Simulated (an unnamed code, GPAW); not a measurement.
# STM contrast on V2NO2 MXene bilayer, AA, part 2 of 3

Wanted: filled- and empty-state images of V2NO2 MXene bilayer, AA, with its work function.

GPAW 26.7.0 and the unnamed code; unnamed-code plane waves; layer without images along its normal, relaxation of atoms and in-plane cell, with D3(BJ) dispersion; PAW set soft_1 (the session's first sound run).

So far. Step 2 (Relaxing the atoms): The relaxation lowered the energy of the cell by 0.900 eV.

### Step 3. Plane waves, PBE

The work function is the vacuum plateau of the electrostatic potential less the Fermi level; a dipole layer lets the two faces have plateaus of their own.

This step: GPAW, PAW setups; slab in vacuum (GPAW 26.7.0).

The cell differs from the one that the last finished run ended in (c 47.887 → 29.122 Å).

run.py reads:

```python
import json
import numpy as np
from ase import Atoms
from ase.dft.stm import STM
from gpaw import GPAW, PW

slab = Atoms(
    ['O', 'V', 'N', 'V', 'O', 'O', 'V', 'N', 'V', 'O'],
    positions=[
        [0.00000, 1.67274, 9.00000],
        [1.44864, 0.83637, 9.97349],
        [0.00000, 0.00000, 11.16723],
        [0.00000, 1.67274, 12.36193],
        [1.44864, 0.83637, 13.32714],
        [0.00000, 1.67274, 15.79439],
        [1.44864, 0.83637, 16.75960],
        [-0.00000, -0.00000, 17.95430],
        [0.00000, 1.67274, 19.14804],
        [1.44864, 0.83637, 20.12153]],
    cell=[[2.89727, 0.0, -0.0], [-1.44864, 2.50911, 0.0], [-0.0, 0.0, 29.1215]],
    pbc=[True, True, False],
    magmoms=[0.0, 2.0, 0.0, 2.0, 0.0, -0.0, -2.0, -0.0, -2.0, -0.0])

slab.calc = GPAW(mode=PW(500), xc='PBE', kpts={'size': (12, 12, 1), 'gamma': True},
                 occupations={'name': 'fermi-dirac', 'width': 0.05}, nbands='160%',
                 convergence={'density': 1e-05}, maxiter=200,
                 poissonsolver={'dipolelayer': 'xy'},
                 symmetry={'tolerance': 1e-3}, txt='slab.txt')
result = {}
energy = slab.get_potential_energy()
fermi = slab.calc.get_fermi_level()
v = slab.calc.get_electrostatic_potential().mean((0, 1)) - fermi
n = slab.calc.get_pseudo_density().mean((0, 1))
L = slab.cell[2, 2]
z = np.arange(len(v)) * L / len(v)
low, high = slab.positions[:, 2].min(), slab.positions[:, 2].max()
below, above = np.interp([low - 6.8, high + 6.8], z, v)
slopes = [np.interp(x, z, np.gradient(v, z)) for x in (low - 6.8, high + 6.8)]
eps = np.array([[slab.calc.get_eigenvalues(k, s) for k in range(len(slab.calc.get_ibz_k_points()))]
                for s in range(slab.calc.get_number_of_spins())]) - fermi
top, bottom = eps[eps < 0].max(), eps[eps > 0].min()
dipole = slab.get_dipole_moment()[2]
print(f'energy {energy:.4f} eV, Fermi level {fermi:.4f} eV, dipole {dipole:.5f} e A')
print(f'potential 6.8 A off the faces, from the Fermi level: lower {below:.4f} eV, upper {above:.4f} eV')
print(f'slope of the potential there: lower {slopes[0]:.5f}, upper {slopes[1]:.5f} eV/A')
print(f'nearest levels on the mesh: {top:.4f} and {bottom:.4f} eV')
print('magnetic moment', round(slab.get_magnetic_moment(), 3))
result.update(energy=energy, fermi=fermi, dipole=dipole, below=below, above=above, slopes=slopes, edges=[top, bottom],
              z=z.tolist(), v=v.tolist(), n=n.tolist(), positions=slab.positions.tolist(),
              forces=slab.get_forces(apply_constraint=False).tolist(), moments=slab.get_magnetic_moments().tolist())

# Images need the states of the whole zone, up to time reversal
slab.calc = slab.calc.fixed_density(symmetry={'point_group': False}, txt='states.txt', nbands='250%',
                                    convergence={'bands': 'CBM+1.8'})
stm = STM(slab)
result['stm'] = []
for bias in [-2.0, -1.0, 1.5]:
    height = high + 3.0
    current = stm.get_averaged_current(bias, height)
    x, y, h = stm.scan(bias, current)
    i, f = divmod(height / L * stm.ldos.shape[2], 1)
    I = abs((1 - f) * stm.ldos[:, :, int(i)] + f * stm.ldos[:, :, int(i) + 1])
    print(f'bias {bias} V: mean current at 3.0 A {current:.4e}, corrugation {np.ptp(h):.4f} A')
    result['stm'].append(dict(bias=bias, current=current, h=(h - high).tolist(), I=I.tolist()))
json.dump(result, open('result.json', 'w'))
```

Started as:

```console
OMP_NUM_THREADS=1 OPENBLAS_NUM_THREADS=1 python run.py
```

Output:

```text
energy -85.4663 eV, Fermi level 0.6747 eV, dipole -0.00009 e A
potential 6.8 A off the faces, from the Fermi level: lower 6.1393 eV, upper 6.1399 eV
slope of the potential there: lower -0.00106, upper 0.00106 eV/A
nearest levels on the mesh: -0.0108 and 0.0153 eV
magnetic moment -0.0
bias -2.0 V: mean current at 3.0 A 7.9291e-06, corrugation 0.2780 A
bias -1.0 V: mean current at 3.0 A 6.4570e-06, corrugation 0.2516 A
bias 1.5 V: mean current at 3.0 A 1.7578e-05, corrugation 0.2730 A
```

This step gave:

* dipole along the normal: -8.83e-5 e·Å
* levels nearest the Fermi level on the mesh: -0.01076, 0.01529 eV from the Fermi level
* upper work function: 6.140 eV
* lower work function: 6.139 eV
* corrugation -2: 0.2780 Å
* corrugation -1: 0.2516 Å
* corrugation 1.5: 0.2730 Å
* sum of the site moments: 0 μB

The electrostatic potential energy of an electron (without an applied field's), less the Fermi level, planar mean oscillates, so the rows of the table below give means over windows of 1 Å about each position, cut where the curve ends. Its maxima inside the range that stand out by 2 % of the span (Å: eV): 9.4: -11.1, 10.7: -8.33, 11.6: -8.25, 13.0: -11.4, 14.6: 5.47, 16.1: -11.4, 17.5: -8.25, 18.4: -8.33, 19.7: -11.1. Its minima: 9.1: -13.3, 10.0: -19.2, 11.2: -15.5, 12.3: -18.9, 13.3: -13.6, 15.8: -13.6, 16.7: -19.2, 17.9: -15.5, 19.1: -19.2, 20.0: -13.3.

Table of electrostatic potential energy of an electron (without an applied field's), less the Fermi level, planar mean by z; means over each step:

| z (Å) | electrostatic potential energy of an electron (without an applied field's), less the Fermi level, planar mean (eV) |
| --- | --- |
| 0 | 6.14 |
| 1 | 6.14 |
| 2 | 6.14 |
| 3 | 6.14 |
| 4 | 6.14 |
| 5 | 6.14 |
| 6 | 6.13 |
| 7 | 6.10 |
| 8 | 4.90 |
| 9 | -8.95 |
| 10 | -15.8 |
| 11 | -11.5 |
| 12 | -13.7 |
| 13 | -13.1 |
| 14 | 1.83 |
| 15 | 3.26 |
| 16 | -11.7 |
| 17 | -14.7 |
| 18 | -11.3 |
| 19 | -15.3 |
| 20 | -10.5 |
| 21 | 4.19 |
| 22 | 6.08 |
| 23 | 6.13 |
| 24 | 6.14 |
| 25 | 6.14 |
| 26 | 6.14 |
| 27 | 6.14 |
| 28 | 6.14 |
| 29 | 6.14 |

The pseudo valence density, planar mean oscillates, so the rows of the table below give means over windows of 1 Å about each position, cut where the curve ends. Its maxima inside the range that stand out by 2 % of the span (Å: e/Å³): 9.1: 1.04, 10.0: 2.07, 11.1: 0.806, 12.4: 2.09, 13.3: 1.06, 15.8: 1.06, 16.7: 2.09, 18.0: 0.806, 19.1: 2.07, 20.0: 1.04. Its minima: 9.3: 0.941, 10.7: 0.659, 11.6: 0.640, 12.9: 0.933, 14.6: 0.0441, 16.2: 0.933, 17.5: 0.640, 18.4: 0.660, 19.8: 0.941.

The pseudo valence density, planar mean by z; means over each step:

| z (Å) | pseudo valence density, planar mean (e/Å³) |
| --- | --- |
| 6 | 6.4e-5 |
| 7 | 0.00227 |
| 8 | 0.105 |
| 9 | 0.869 |
| 10 | 1.49 |
| 11 | 0.747 |
| 12 | 1.25 |
| 13 | 1.14 |
| 14 | 0.312 |
| 15 | 0.221 |
| 16 | 1.03 |
| 17 | 1.37 |
| 18 | 0.741 |
| 19 | 1.44 |
| 20 | 0.947 |
| 21 | 0.164 |
| 22 | 0.00351 |
| 23 | 9.8e-5 |

Tip height over the top atom over a1 and a2. Sample bias -2 V, constant current at the mean current 3.0 Å over the top atom.

Ten even steps from '_' (2.85 Å) to '@' (3.13 Å):
```
----====----==++==----====----
--==----::--------::----==----
++==--::::::::::::::--==++++++
**--::::..____..::::--**######
++----::______::----++########
++==--::____::--==++##########
##++--::..::--++##############
##==--::::--==##%%@@%%%%%%@@%%
++--::::::--++##@@@@@@@@@@@@##
++--------++####%%@@@@@@%%####
**==--==**######%%@@@@%%######
++====++########%%@@%%########
------++########@@@@########++
------++########%%########++--
------++**++++####++++**++----
```
Columns: a1 from 0 to 0.933; rows upwards: a2 from 0 to 0.933.

Local density of states summed over the bias window over a1 and a2. Sample bias -2 V, constant height 3.0 Å over the top atom.

Ten even steps from '0' (0.41 × 1e-5 arbitrary) to '9' (1.03 × 1e-5 arbitrary):
```
344544565445443
443233443323444
652222222225666
743221122347888
643210123468998
654211245678887
864222468888888
853223589988899
643234689999998
642246788999887
753578888998888
644689888988898
444689889988986
334688789878864
334676688667643
```
Columns: a1 from 0 to 0.933; rows upwards: a2 from 0 to 0.933.

Tip height over the top atom over a1 and a2. Sample bias -1 V, constant current at the mean current 3.0 Å over the top atom.

Ten even steps from '_' (2.88 Å) to '@' (3.13 Å):
```
::----------==++==----------::
------::::::----::::::------::
==--::::::::::::::::::--======
++--::::..____..::::--++******
==--::::______::::--==**####**
++==--::____::--==++**######**
**++--::..::--++**############
**==::::::::==**%%%%%%##%%%%%%
++--::::::--++##%%%%@@@@%%%%##
==--::::--==**##%%@@@@@@%%##**
++------++**######@@@@######**
==----==**######%%%%%%######**
------==**######%%%%######**==
::::::==******##%%##******==::
::::--==++==++****++==++==--::
```
Columns: a1 from 0 to 0.933; rows upwards: a2 from 0 to 0.933.

Local density of states summed over the bias window over a1 and a2. Sample bias -1 V, constant height 3.0 Å over the top atom.

Ten even steps from '0' (3.80 × 1e-6 arbitrary) to '9' (8.25 × 1e-6 arbitrary):
```
334444565444433
443233443323443
642233233224655
642321123346888
643310133468998
654211245678887
864323468887788
853333589988899
642234689999998
642246788999887
643468878998788
644689878987898
434589889988985
333588789878853
334666688666643
```
Columns: a1 from 0 to 0.933; rows upwards: a2 from 0 to 0.933.

Tip height over the top atom over a1 and a2. Sample bias 1.5 V, constant current at the mean current 3.0 Å over the top atom.

Values in Å, 15 rows by 15 columns:
```
2.92 2.94 2.96 2.96 2.96 2.97 3.02 3.04 3.02 2.97 2.96 2.96 2.96 2.94 2.92
2.95 2.96 2.96 2.96 2.95 2.96 2.98 2.98 2.96 2.95 2.96 2.96 2.96 2.95 2.94
2.98 2.96 2.96 2.95 2.95 2.94 2.94 2.94 2.95 2.95 2.96 2.96 2.98 3.00 3.00
2.99 2.96 2.95 2.95 2.93 2.91 2.91 2.93 2.95 2.95 2.96 2.99 3.04 3.05 3.04
3.00 2.97 2.96 2.94 2.91 2.90 2.91 2.94 2.96 2.97 3.00 3.04 3.06 3.06 3.04
3.03 3.02 2.98 2.94 2.91 2.91 2.94 2.98 3.02 3.03 3.05 3.06 3.07 3.06 3.05
3.06 3.04 2.98 2.94 2.93 2.94 2.98 3.04 3.06 3.07 3.07 3.07 3.07 3.07 3.07
3.06 3.02 2.96 2.95 2.95 2.96 3.02 3.06 3.08 3.09 3.10 3.10 3.10 3.09 3.08
3.03 2.97 2.95 2.95 2.95 2.97 3.03 3.07 3.09 3.11 3.14 3.14 3.11 3.09 3.07
3.00 2.96 2.96 2.96 2.96 3.00 3.05 3.07 3.10 3.14 3.18 3.14 3.10 3.07 3.05
2.99 2.96 2.96 2.96 2.99 3.04 3.06 3.07 3.10 3.14 3.14 3.10 3.07 3.06 3.04
2.98 2.96 2.96 2.98 3.04 3.06 3.07 3.07 3.10 3.11 3.10 3.07 3.07 3.06 3.04
2.95 2.94 2.95 3.00 3.05 3.06 3.06 3.07 3.09 3.09 3.07 3.06 3.06 3.05 3.00
2.92 2.92 2.94 3.00 3.04 3.04 3.05 3.07 3.08 3.07 3.05 3.04 3.04 3.00 2.94
2.92 2.92 2.95 2.98 2.99 3.00 3.03 3.06 3.06 3.03 3.00 2.99 2.98 2.95 2.92
```
Columns: a1 from 0 to 0.933; rows upwards: a2 from 0 to 0.933.

Local density of states summed over the bias window over a1 and a2. Sample bias 1.5 V, constant height 3.0 Å over the top atom.

Values in units of 1e-5 arbitrary, 15 rows by 15 columns:
```
1.3 1.4 1.5 1.5 1.5 1.6 1.8 2.0 1.8 1.6 1.5 1.5 1.5 1.4 1.3
1.5 1.5 1.5 1.5 1.5 1.6 1.7 1.7 1.6 1.5 1.5 1.5 1.5 1.5 1.5
1.7 1.5 1.5 1.5 1.5 1.5 1.4 1.5 1.5 1.5 1.5 1.5 1.7 1.7 1.7
1.7 1.5 1.5 1.5 1.4 1.3 1.3 1.4 1.5 1.5 1.5 1.7 1.9 2.0 1.9
1.7 1.6 1.6 1.5 1.3 1.2 1.3 1.5 1.6 1.6 1.7 2.0 2.1 2.1 2.0
1.9 1.8 1.7 1.4 1.3 1.3 1.4 1.7 1.8 1.9 2.0 2.0 2.1 2.0 2.0
2.1 2.0 1.7 1.5 1.4 1.5 1.7 2.0 2.1 2.0 2.0 2.0 2.0 2.0 2.0
2.1 1.8 1.6 1.5 1.5 1.6 1.8 2.1 2.1 2.1 2.1 2.1 2.1 2.1 2.1
1.9 1.6 1.5 1.5 1.5 1.6 1.9 2.0 2.1 2.1 2.2 2.2 2.1 2.1 2.0
1.7 1.5 1.5 1.5 1.5 1.7 2.0 2.0 2.1 2.2 2.2 2.2 2.1 2.0 2.0
1.7 1.5 1.5 1.5 1.7 2.0 2.0 2.0 2.1 2.2 2.2 2.1 2.0 2.0 2.0
1.7 1.5 1.5 1.7 1.9 2.1 2.1 2.0 2.1 2.1 2.1 2.0 2.1 2.1 1.9
1.5 1.4 1.5 1.7 2.0 2.1 2.0 2.0 2.1 2.1 2.0 2.0 2.1 2.0 1.7
1.3 1.3 1.5 1.7 1.9 2.0 2.0 2.0 2.1 2.0 2.0 2.0 1.9 1.7 1.5
1.2 1.3 1.5 1.7 1.7 1.7 1.9 2.1 2.1 1.9 1.7 1.7 1.7 1.5 1.3
```
Columns: a1 from 0 to 0.933; rows upwards: a2 from 0 to 0.933.

Site moment by atom:

| atom | site moment (μB) |
| --- | --- |
| O1 | -0.003 |
| V2 | -0.896 |
| N3 | 0.000 |
| V4 | 0.896 |
| O5 | 0.002 |
| O6 | -0.002 |
| V7 | -0.896 |
| N8 | 0.000 |
| V9 | 0.896 |
| O10 | 0.003 |

Force by atom:

| atom | x (eV/Å) | y (eV/Å) | z (eV/Å) | size |
| --- | --- | --- | --- | --- |
| O1 | 0.000 | 0.000 | -0.302 | 0.302 |
| V2 | 0.000 | 0.000 | -0.118 | 0.118 |
| N3 | 0.000 | 0.000 | -0.026 | 0.026 |
| V4 | 0.000 | 0.000 | -0.024 | 0.024 |
| O5 | 0.000 | 0.000 | 0.228 | 0.228 |
| O6 | 0.000 | 0.000 | -0.228 | 0.228 |
| V7 | 0.000 | 0.000 | 0.025 | 0.025 |
| N8 | 0.000 | 0.000 | 0.025 | 0.025 |
| V9 | 0.000 | 0.000 | 0.119 | 0.119 |
| O10 | 0.000 | 0.000 | 0.303 | 0.303 |

The potential is flat to 0.001 eV/Å where it is read, so the vacuum is wide enough. The geometry is the other program's minimum (found with a dispersion term); here the largest force on a free atom is 0.30 eV/Å.

(Continued in part 3 of 3.)

[Logs are printed without paths, hosts, clocks, repeated set-up lines and the standing remarks that a program may print on its own settings, such as how far it seeks lower states.]

[Hosts, paths, dates, database ids (printed as entryN), source tags and the programs' standing remarks are cut or masked in the printed files.]
